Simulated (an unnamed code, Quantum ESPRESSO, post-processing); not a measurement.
Entries from a set of simulations; values are calculated unless marked as measured.

```xyz
15
Lattice="7.500 0.000 0.000 0.000 7.500 0.000 0.000 0.000 35.271" Properties=species:S:1:pos:R:3 subject="Ir chain with one Na atom in line: ballistic transmission" method="plane-wave DFT, LDA, GBRV ultrasoft pseudopotentials (and 3 further levels or steps)" program="Quantum ESPRESSO 7.5, the unnamed code and post-processing" settings_of_one_run="cutoff 34 Ry, smearing, Marzari-Vanderbilt smearing, smearing width 0.01 Ry, SCF threshold 1.00e-7 Ry, gbrv-lda-1.5 potentials, 1×1×3 k-mesh, mpi ranks 4, pools 1, omp threads 1" notes="The program’s warnings: large negative density. The unnamed code finds a step of 38 meV across the lead’s period inside the junction cell: the lead is too short to be bulk-like, which bears on both codes. The geometry is as built, not relaxed, and the leads are short. The chain ran without spin polarisation; chains of d metals can be magnetic. Spin-orbit coupling is left out; depending on the atoms that carry the levels of interest, it can split and shift them by tenths of an eV to an eV or more." conductance_from_t_at_the_fermi_level_a_cell="0.318 G₀" lead_channels_per_spin="6.00" the_same_conductance_by_dft="0.307 G₀"
Ir    3.750    3.750    0.000
Ir    3.750    3.750    2.300
Ir    3.750    3.750    4.600
Ir    3.750    3.750    6.900
Ir    3.750    3.750    9.200
Ir    3.750    3.750   11.500
Ir    3.750    3.750   13.800
Na    3.750    3.750   16.486
Ir    3.750    3.750   19.171
Ir    3.750    3.750   21.471
Ir    3.750    3.750   23.771
Ir    3.750    3.750   26.071
Ir    3.750    3.750   28.371
Ir    3.750    3.750   30.671
Ir    3.750    3.750   32.971
```

Measured cost of this study's runs, whether or not they are used above (LDA, NaIr14, 15 atoms), on shared hosts:

| program | run | k-mesh | cutoff | hardware | wall time |
| --- | --- | --- | --- | --- | --- |
| unnamed code | SCF and transmission | 1×1×4 | 420 eV | 4 threads of Arm Neoverse V2 | 55 s |

Each time is that of one step. Some steps read the files of earlier runs, which need not all be listed here.

[Logs are printed without paths, hosts, clocks, repeated set-up lines and the standing remarks that a program may print on its own settings, such as how far it seeks lower states.]

[Hosts, paths, dates, database ids (printed as entryN), source tags and the programs' standing remarks are cut or masked in the printed files.]

[Maps of the electrostatic potential energy from the unnamed code leave out the sawtooth potential of an applied field or a dipole correction, so their vacuum need not be flat; planar profiles and work functions include it.]
